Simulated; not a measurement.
# Rb2CdSe2O6 (R-3m): the gap under strain at three levels

Aim: how the gap of Rb2CdSe2O6 (R-3m) follows strain, by a semilocal functional, a hybrid and G0W0.

Main program and level: unnamed code; a semilocal functional, HSE06 and G0W0, plane waves, PAW.

### Step 1. Set-up

Symmetry: R-3m, No. 166, trigonal system. Conventional cell: a = 5.750 Å, b = 5.750 Å, c = 19.669 Å, α = 90.00°, β = 90.00°, γ = 120.00°. Rb has 9 O at 2.97 to 3.12 Å nearest. Nearest to Cd lie 6 O at 2.33 Å. Nearest to Se lie 3 O at 1.69 Å. Nearest to O lie 1 Se at 1.69 Å and 1 Cd at 2.33 Å and 3 Rb at 2.97 to 3.12 Å. Farther neighbours and most contacts between anions are not listed.

The start is a cell from the Crystallography Open Database.

### Step 2. Unstrained: relaxing the ions

Gaps follow bond lengths, so the structure is brought to rest first.

This step: DFT, PBE, plane waves, PAW; PAW set soft_1.

input.yaml

```yaml
crystal:
  lattice:
    - [2.87515, 1.6599686265, 6.5561666667]
    - [-2.87515, 1.6599686265, 6.5561666667]
    - [0.0, -3.3199372529, 6.5561666667]
  atoms:
    - { symbol: Rb, position: [0.8037666667, 0.8037666667, 0.8037666667] }
    - { symbol: Rb, position: [0.1962333333, 0.1962333333, 0.1962333333] }
    - { symbol: Cd, position: [0.0, 0.0, 0.0] }
    - { symbol: Se, position: [0.6269166667, 0.6269166667, 0.6269166667] }
    - { symbol: Se, position: [0.3730833333, 0.3730833333, 0.3730833333] }
    - { symbol: O, position: [0.74441, 0.28321, 0.74441] }
    - { symbol: O, position: [0.74441, 0.74441, 0.28321] }
    - { symbol: O, position: [0.28321, 0.74441, 0.74441] }
    - { symbol: O, position: [0.25559, 0.71679, 0.25559] }
    - { symbol: O, position: [0.71679, 0.25559, 0.25559] }
    - { symbol: O, position: [0.25559, 0.25559, 0.71679] }
kpoints:
  mp_grid: { grid: [4, 4, 4] }
hamiltonian:
  xc: pbe
  pseudopotentials: { kind: paw, paw: { folder: soft_1 } }
scf:
  occupations: { method: fermi_dirac, width: 0.02 }
relax:
  f_tol: 0.02
  max_steps: 60
```

The run is started by

```console
> dft run input.yaml --threads 2 --pin off --max-ram 92160MiB --backend cuda --events-out ev --progress --plain --runs-dir out --devices 1 --max-vram 13GiB
```

Numbers of over 12 decimals in the logs are rounded to 6 here.

Output:

```text
GPUs: using 1 of 1 available (devices: 1).
Engine: dft, x86_64-unknown-linux-gnu
Pseudopotentials: kind: paw
Pseudopotential: Rb, paw, valence charge 9, recommended cutoff 420 eV (normal), soft_1/Rb.paw
Pseudopotential: Cd, paw, valence charge 20, recommended cutoff 420 eV (normal), soft_1/Cd.paw
Pseudopotential: Se, paw, valence charge 16, recommended cutoff 420 eV (normal), soft_1/Se.paw
Pseudopotential: O, paw, valence charge 6, recommended cutoff 420 eV (normal), soft_1/O.paw
Functional definition: PBE
  parameter kappa = 0.804
  parameter beta = 0.066725
  exchange = pbe_x(kappa = kappa, mu = beta*pi^2/3)
  correlation = pbe_c(beta = beta)
device memory: the entry about to start is reckoned to put 3.1 GiB on a device that reports 50.3 GiB free (of which the cap on the GPU budget leaves the run 13.0 GiB)
GPU FFT provider: cuFFT
GPU libraries: cuBLAS 13.8.2, cuFFT 12.4.0, cuSOLVER 12.3.4
Crystal: 11 atoms, lattice volume = 187.742 Å³
Basis set: ecut = 420 eV, 3717 PW (Γ), exchange–correlation on 100×100×100 points (8 copies of the dense FFT grid, shifted against one another)
Bands: 64, of which v1, the nominal top of the filled ones, is band 53 counted from 1 (52 counted from 0)
Symmetry: 12 space group operations
Space group: R-3m (ITA 166), of the structure as read, at distance tolerance 5.7e-5 Å
k-points: 13 of 64
Non-local potential: Rb, projectors of the file, l = 0: 3, l = 1: 2, l = 2: 2
Non-local potential: Cd, projectors of the file, l = 0: 3, l = 1: 2, l = 2: 2, l = 3: 1
Non-local potential: Se, projectors of the file, l = 0: 2, l = 1: 2, l = 2: 3, l = 3: 1
Non-local potential: O, projectors of the file, l = 0: 2, l = 1: 2, l = 2: 1
PAW form: soft (Blöchl's): semilocal exchange-correlation on the pseudo side does not see the compensation charge
PAW one-centre angular grid: Rb, 110 points (default); XC on 64 Gauss nodes
PAW one-centre angular grid: Cd, 590 points (default); XC on 64 Gauss nodes
PAW one-centre angular grid: Se, 590 points (default); XC on 64 Gauss nodes
PAW one-centre angular grid: O, 110 points (default); XC on 64 Gauss nodes
Initial density: superposition of atomic densities (chi_scale 0.1, normalization cell, long waves kept (reshape's long-wave potential 0.08 eV rms))
Initial wavefunctions: pseudopotential atomic-orbital guess
GPU buffer pool allocated for 125000 grid points (all kernels)
GPU transforms: local potential and band sums: pruned to the plane-wave sphere, on 50×50×50
Functional: x = pbe(κ = 0.804, μ = 0.219515), c = pbe(β = 0.066725)
SCF iter   1: F=—  HF=-29140.228347 eV  |F-HF|=—  |Δ(HF+E_count)|=         —  Δρ=8.29e-2  dr2=2.55e1  ethr=3.10e-3  ⟨swp⟩=7.0  Hψ=3297  notcnv=0  defer=1
[...]
SCF iter   9: F=-29131.027529 eV  HF=-29131.027529 eV  |F-HF|=6.93e-7  |Δ(HF+E_count)|=   1.68e-5  Δρ=3.91e-5  dr2=3.50e-6  ethr=9.43e-9  ⟨swp⟩=4.9  Hψ=2872  notcnv=0
SCF 1 converged in 9 iterations: F = -29131.027529 eV  dr2 = 3.50e-6
[...]
relax step   1: F+E_penalty+E_count = -29131.02752932 eV  Δ(F+E_penalty+E_count) = +0.000e0 eV  max|allowed force component| = 1.306e0 eV/Å  Δτ_max = 0.0000 Å  (9 SCF iters, dr2 threshold 1.00e-5 eV, accepted)
[...]
relax step   2: F+E_penalty+E_count = -29131.09897160 eV  Δ(F+E_penalty+E_count) = -7.144e-2 eV  max|allowed force component| = 5.760e-1 eV/Å  Δτ_max = 0.0604 Å  (5 SCF iters, dr2 threshold 1.00e-4 eV, accepted)
[...]
relax step   4: F+E_penalty+E_count = -29131.12171063 eV  Δ(F+E_penalty+E_count) = -9.807e-4 eV  max|allowed force component| = 1.045e-3 eV/Å  Δτ_max = 0.0063 Å  (6 SCF iters, accepted)
SCF converged after 6 iterations
Free energy (F): -29131.121711 eV
Harris-Foulkes:  -29131.121711 eV  (|F-HF|=1.01e-8)
Internal energy: -29131.121711 eV  (E = F + TS)
E sigma→0 (E₀):  -29131.121711 eV
Fermi energy:    7.584170 eV
--- Per-component energies (eV) ---
  E_band       = -1532.217668
  E_kinetic    = 2035.355594
  E_local      = -14103.726804  (includes V_loc(G=0)·N_el)
  E_nonlocal   = 107.796835
  E_hartree    = 6443.647439
  E_xc         = -1005.452475
  E_vxc        = -1184.730689  (∫ρ·V_xc dr)
  E_paw        = -14580.765339  (= ΣΔE_a)
  E_vpaw       = -1274.210563  (= ΣTr[D̂ρ^β])
  E_aug_tail   = 0.004278  (compensation charges beyond the density's cutoff)
  E_ewald      = -8027.981238
  E_smearing   = -0.000000  (= −TS)
  E_closure    = -0.000000  (closes the sum)
  Σ components = -29131.121711   (vs F -29131.121711, Δ=0.00e0)
--- Forces (eV/Å), atoms counted from 1 ---
  atom   1  Rb     0.00000000    -0.00000000    -0.00036727
  atom   2  Rb    -0.00000000     0.00000000     0.00036727
  atom   3  Cd     0.00000000     0.00000000     0.00000000
  atom   4  Se    -0.00000000     0.00000000     0.00040431
  atom   5  Se     0.00000000    -0.00000000    -0.00040431
  atom   6  O      0.00090479    -0.00052238     0.00096298
  atom   7  O     -0.00000000     0.00104477     0.00096298
  atom   8  O     -0.00090479    -0.00052238     0.00096298
  atom   9  O     -0.00090479     0.00052238    -0.00096298
  atom  10  O      0.00090479     0.00052238    -0.00096298
  atom  11  O      0.00000000    -0.00104477    -0.00096298
  max |Σ_I F_I| component: 9.54e-18 eV/Å
--- Relaxed structure (4 steps of the walk, 4 accepted, 0 SCFs on fresh bases) ---
  F+E_penalty+E_count = -29131.12171063 eV   max|allowed force component| = 1.045e-3 eV/Å
  atoms:
    - { symbol: Rb, position: [0.802267, 0.802267, 0.802267] }
    - { symbol: Rb, position: [0.197733, 0.197733, 0.197733] }
    - { symbol: Cd, position: [0, 0, 0] }
    - { symbol: Se, position: [0.625854, 0.625854, 0.625854] }
    - { symbol: Se, position: [0.374146, 0.374146, 0.374146] }
    - { symbol: O, position: [0.744809, 0.276517, 0.744809] }
    - { symbol: O, position: [0.744809, 0.744809, 0.276517] }
    - { symbol: O, position: [0.276517, 0.744809, 0.744809] }
    - { symbol: O, position: [0.255191, 0.723483, 0.255191] }
    - { symbol: O, position: [0.723483, 0.255191, 0.255191] }
    - { symbol: O, position: [0.255191, 0.255191, 0.723483] }
```

Elapsed: 8 s, on 1 × NVIDIA H100 80GB HBM3 (shared by 6 runs) with 2 threads of AMD EPYC 7R13 (Zen 3), shared host; peak memory 0.99 GiB.

The steps of the relaxation:

| step | energy less that of the first step (eV) | largest force component (eV/Å) |
| --- | --- | --- |
| 1 | 0.0000 | 1.3055 |
| 2 | -0.0714 | 0.5760 |
| 3 | -0.0932 | 0.0730 |
| 4 | -0.0942 | 0.0010 |

The run keeps the 12 symmetry operations that it works with, so distortions that break them were not tested.

The atoms that moved most (Å):

| atom | dx | dy | dz | length |
| --- | --- | --- | --- | --- |
| O9 | -0.020 | 0.012 | 0.039 | 0.045 |
| O10 | 0.020 | 0.012 | 0.039 | 0.045 |
| O8 | -0.020 | -0.012 | -0.039 | 0.045 |
| O6 | 0.020 | -0.012 | -0.039 | 0.045 |
| O11 | 0.000 | -0.024 | 0.039 | 0.045 |
| O7 | 0.000 | 0.024 | -0.039 | 0.045 |
| Rb2 | 0.000 | 0.000 | 0.030 | 0.030 |
| Rb1 | 0.000 | 0.000 | -0.030 | 0.030 |

### Step 3. Unstrained: relaxing the ions

input.yaml

```yaml
crystal:
  lattice:
    - [2.87515, 1.6599686265, 6.5561666667]
    - [-2.87515, 1.6599686265, 6.5561666667]
    - [0.0, -3.3199372529, 6.5561666667]
  atoms:
    - { symbol: Rb, position: [0.8022665693, 0.8022665693, 0.8022665693] }
    - { symbol: Rb, position: [0.1977334307, 0.1977334307, 0.1977334307] }
    - { symbol: Cd, position: [0.0, 0.0, 0.0] }
    - { symbol: Se, position: [0.6258540386, 0.6258540386, 0.6258540386] }
    - { symbol: Se, position: [0.3741459614, 0.3741459614, 0.3741459614] }
    - { symbol: O, position: [0.7448088786, 0.27651698, 0.7448088786] }
    - { symbol: O, position: [0.7448088786, 0.7448088786, 0.27651698] }
    - { symbol: O, position: [0.27651698, 0.7448088786, 0.7448088786] }
    - { symbol: O, position: [0.2551911214, 0.72348302, 0.2551911214] }
    - { symbol: O, position: [0.72348302, 0.2551911214, 0.2551911214] }
    - { symbol: O, position: [0.2551911214, 0.2551911214, 0.72348302] }
kpoints:
  mp_grid: { grid: [4, 4, 4] }
hamiltonian:
  xc: pbe
  pseudopotentials: { kind: paw, paw: { folder: soft_1 } }
scf:
  occupations: { method: fermi_dirac, width: 0.02 }
relax:
  f_tol: 0.01
output:
  write_density: true
  write_potential: true
  elf: true
  volumetric_format: npy
```

Output:

```text
GPUs: using 1 of 1 available (devices: 1).
[...]
GPU FFT provider: cuFFT
GPU libraries: cuBLAS 13.8.2, cuFFT 12.4.0, cuSOLVER 12.3.4
Crystal: 11 atoms, lattice volume = 187.742 Å³
Basis set: ecut = 420 eV, 3717 PW (Γ), exchange–correlation on 100×100×100 points (8 copies of the dense FFT grid, shifted against one another)
Bands: 64, of which v1, the nominal top of the filled ones, is band 53 counted from 1 (52 counted from 0)
Symmetry: 12 space group operations
[...]
k-points: 13 of 64
[...]
GPU buffer pool allocated for 125000 grid points (all kernels)
[...]
SCF iter   1: F=—  HF=-29140.415229 eV  |F-HF|=—  |Δ(HF+E_count)|=         —  Δρ=8.31e-2  dr2=2.58e1  ethr=3.10e-3  ⟨swp⟩=6.5  Hψ=3195  notcnv=0  defer=6
[...]
SCF iter  10: F=-29131.121711 eV  HF=-29131.121710 eV  |F-HF|=1.45e-7  |Δ(HF+E_count)|=   2.05e-6  Δρ=7.87e-6  dr2=1.82e-7  ethr=2.36e-9  ⟨swp⟩=10.1  Hψ=7022  notcnv=0
SCF 1 converged in 10 iterations: F = -29131.121711 eV  dr2 = 1.82e-7
[...]
relax step   1: F+E_penalty+E_count = -29131.12171053 eV  Δ(F+E_penalty+E_count) = +0.000e0 eV  max|allowed force component| = 1.043e-3 eV/Å  Δτ_max = 0.0000 Å  (10 SCF iters, dr2 threshold 2.50e-6 eV, accepted)
[...]
GPU FFT provider: cuFFT
GPU libraries: cuBLAS 13.8.2, cuFFT 12.4.0, cuSOLVER 12.3.4
[...]
GPU buffer pool allocated for 125000 grid points (all kernels)
[...]
SCF 2 converged in 2 iterations: F = -29131.121711 eV  dr2 = 8.99e-8
relax step   2: F+E_penalty+E_count = -29131.12171061 eV  Δ(F+E_penalty+E_count) = -7.145e-8 eV  max|allowed force component| = 1.033e-3 eV/Å  Δτ_max = 0.0000 Å  (2 SCF iters, accepted)
[...]
NSCF: frozen V_eff on 13 k-points
[...]
SCF converged after 2 iterations
Free energy (F): -29131.121711 eV
[...]
Internal energy: -29131.121711 eV  (E = F + TS)
E sigma→0 (E₀):  -29131.121711 eV
Fermi energy:    7.584145 eV
[...]
--- Forces (eV/Å), atoms counted from 1 ---
  atom   1  Rb     0.00000000    -0.00000000    -0.00040012
  atom   2  Rb    -0.00000000     0.00000000     0.00040012
  atom   3  Cd     0.00000000     0.00000000     0.00000000
  atom   4  Se    -0.00000000     0.00000000     0.00028889
  atom   5  Se     0.00000000    -0.00000000    -0.00028889
  atom   6  O      0.00089470    -0.00051655     0.00099762
  atom   7  O     -0.00000000     0.00103311     0.00099762
  atom   8  O     -0.00089470    -0.00051655     0.00099762
  atom   9  O     -0.00089470     0.00051655    -0.00099762
  atom  10  O      0.00089470     0.00051655    -0.00099762
  atom  11  O      0.00000000    -0.00103311    -0.00099762
  max |Σ_I F_I| component: 8.02e-18 eV/Å
--- Band table (eV; the first three rows and the last of 13) ---
  k-point 0: bands = [... 49 lower, 5.3145, 5.4143, 5.4143, 5.4676, 9.4948, 10.3129, 10.3129, 10.9751, ... 7 higher]
  k-point 1: bands = [... 49 lower, 5.1819, 5.2330, 5.4336, 5.4879, 9.9317, 10.2906, 10.5023, 11.5048, ... 7 higher]
  k-point 2: bands = [... 49 lower, 5.1165, 5.2852, 5.4399, 5.5925, 10.1819, 10.3316, 11.0980, 11.8946, ... 7 higher]
  k-point 12: bands = [... 49 lower, 5.3251, 5.3468, 5.4342, 5.4502, 9.7744, 10.3413, 10.3945, 10.3945, ... 7 higher]
--- Relaxed structure (2 steps of the walk, 2 accepted, 0 SCFs on fresh bases) ---
  F+E_penalty+E_count = -29131.12171061 eV   max|allowed force component| = 1.033e-3 eV/Å
  atoms:
    - { symbol: Rb, position: [0.8022665693, 0.8022665693, 0.8022665693] }
    - { symbol: Rb, position: [0.1977334307, 0.1977334307, 0.197733] }
    - { symbol: Cd, position: [0.0, 0.0, 0.0] }
    - { symbol: Se, position: [0.6258540386, 0.6258540386, 0.6258540386] }
    - { symbol: Se, position: [0.374146, 0.374146, 0.374146] }
    - { symbol: O, position: [0.744809, 0.276517, 0.7448088786] }
    - { symbol: O, position: [0.7448088786, 0.7448088786, 0.276517] }
    - { symbol: O, position: [0.276517, 0.744809, 0.7448088786] }
    - { symbol: O, position: [0.255191, 0.72348302, 0.255191] }
    - { symbol: O, position: [0.72348302, 0.255191, 0.255191] }
    - { symbol: O, position: [0.2551911214, 0.2551911214, 0.72348302] }
```

The job ended after 7.1 s (1 × NVIDIA H100 80GB HBM3 (shared by 6 runs) with 2 threads; peak memory 1 GiB; 6.4 s of CPU time).

Hardly anything moved in the relaxation; the energy changed by under 0.2 meV an atom.

### Step 4. Unstrained: PBE

Edit input.yaml of step 3 so:

```diff
@@ -18,3 +18,15 @@
 kpoints:
-  mp_grid: { grid: [4, 4, 4] }
+  mp_grid: { grid: [6, 6, 6] }
+  band_path:
+    path:
+      - [0.0, 0.0, 0.0]
+      - [0.5, 0.5, 0.5]
+      - [0.79059589, 0.20940411, 0.5]
+      - [0.5, -0.20940411, 0.20940411]
+      - [0.5, 0.0, 0.0]
+      - [0.35470205, -0.35470205, 0.0]
+      - [0.64529795, 0.0, 0.35470205]
+      - [0.5, 0.0, 0.5]
+      - [0.0, 0.3333333333, -0.3333333333]
+    npoints: 1
 hamiltonian:
@@ -24,8 +36,6 @@
   occupations: { method: fermi_dirac, width: 0.02 }
-relax:
-  f_tol: 0.01
+  n_extra_bands: 7
 output:
-  write_density: true
-  write_potential: true
-  elf: true
-  volumetric_format: npy
+  eigenvalues: true
+  forces: true
+  stress: true
```

Output:

```text
[...]
GPUs: using 1 of 1 available (devices: 1).
[...]
GPU FFT provider: cuFFT
GPU libraries: cuBLAS 13.8.2, cuFFT 12.4.0, cuSOLVER 12.3.4
Crystal: 11 atoms, lattice volume = 187.742 Å³
Basis set: ecut = 420 eV, 3717 PW (Γ), exchange–correlation on 100×100×100 points (8 copies of the dense FFT grid, shifted against one another)
Bands: 60, of which v1, the nominal top of the filled ones, is band 53 counted from 1 (52 counted from 0)
Symmetry: 12 space group operations
[...]
k-points: 32 of 216
[...]
GPU buffer pool allocated for 125000 grid points (all kernels)
[...]
SCF iter   1: F=—  HF=-29140.415204 eV  |F-HF|=—  |Δ(HF+E_count)|=         —  Δρ=8.31e-2  dr2=2.59e1  ethr=3.10e-3  ⟨swp⟩=7.0  Hψ=7510  notcnv=0
[...]
SCF iter  11: F=-29131.121788 eV  HF=-29131.121788 eV  |F-HF|=1.16e-8  |Δ(HF+E_count)|=   2.84e-7  Δρ=2.46e-6  dr2=1.36e-8  ethr=9.43e-11  ⟨swp⟩=14.2  Hψ=10187  notcnv=0
SCF 1 converged in 11 iterations: F = -29131.121788 eV  dr2 = 1.36e-8
[...]
SCF converged after 11 iterations
Free energy (F): -29131.121788 eV
[...]
Internal energy: -29131.121788 eV  (E = F + TS)
E sigma→0 (E₀):  -29131.121788 eV
Fermi energy:    7.596804 eV
[...]
--- Forces (eV/Å), atoms counted from 1 ---
  atom   1  Rb     0.00000000    -0.00000000    -0.00034480
  atom   2  Rb    -0.00000000     0.00000000     0.00034480
  atom   3  Cd     0.00000000    -0.00000000     0.00000000
  atom   4  Se    -0.00000000     0.00000000     0.00036325
  atom   5  Se     0.00000000    -0.00000000    -0.00036325
  atom   6  O      0.00112493    -0.00064948     0.00096272
  atom   7  O     -0.00000000     0.00129896     0.00096272
  atom   8  O     -0.00112493    -0.00064948     0.00096272
  atom   9  O     -0.00112493     0.00064948    -0.00096272
  atom  10  O      0.00112493     0.00064948    -0.00096272
  atom  11  O      0.00000000    -0.00129896    -0.00096272
  max |Σ_I F_I| component: 8.82e-18 eV/Å
--- Stress (GPa, compression-positive) ---
        2.888139       0.000000       0.000000
        0.000000       2.888139      -0.000000
        0.000000      -0.000000       2.330445
  P = ⅓ Tr σ = 2.7022 GPa (27.022 kbar)
--- Band table (eV; the first three rows and the last of 32) ---
  k-point 0: bands = [... 49 lower, 5.3144, 5.4142, 5.4142, 5.4675, 9.4948, 10.3129, 10.3129, 10.9751, ... 3 higher]
  k-point 1: bands = [... 49 lower, 5.2469, 5.3346, 5.4309, 5.4350, 9.7709, 10.2896, 10.3042, 11.2631, ... 3 higher]
  k-point 2: bands = [... 49 lower, 5.1622, 5.2203, 5.4367, 5.5417, 10.0399, 10.3060, 10.8265, 11.6411, ... 3 higher]
  k-point 31: bands = [... 49 lower, 5.3250, 5.3467, 5.4342, 5.4501, 9.7744, 10.3413, 10.3945, 10.3945, ... 3 higher]
```

It took 7.5 s on 1 × NVIDIA H100 80GB HBM3 (shared by 6 runs) with 2 threads; peak memory 0.99 GiB.

This step gave:

- pressure: 2.702 GPa
- gap: 3.861 eV
- valence top at: k = (0.000, 0.333, -0.333)
- conduction bottom at: Γ
- least direct gap: 4.027 eV

The gap is indirect, with the least direct gap 0.17 eV higher.

(Continued in part 2 of 5.)

[Paths, hosts, dates, memory and timing lines, banners, echoed tables and standing remarks are left out of the program output.]

[Logs are printed without paths, hosts, clocks, repeated set-up lines and the standing remarks that a program may print on its own settings, such as how far it seeks lower states.]

[Runs of the session that timed out or met a known fault of the program may be left out.]

[Cells called generated may have been cut or substituted from an entry of the Crystallography Open Database or the Materials Project.]

[Hosts, paths, dates, database ids (printed as entryN), source tags and the programs' standing remarks are cut or masked in the printed files.]
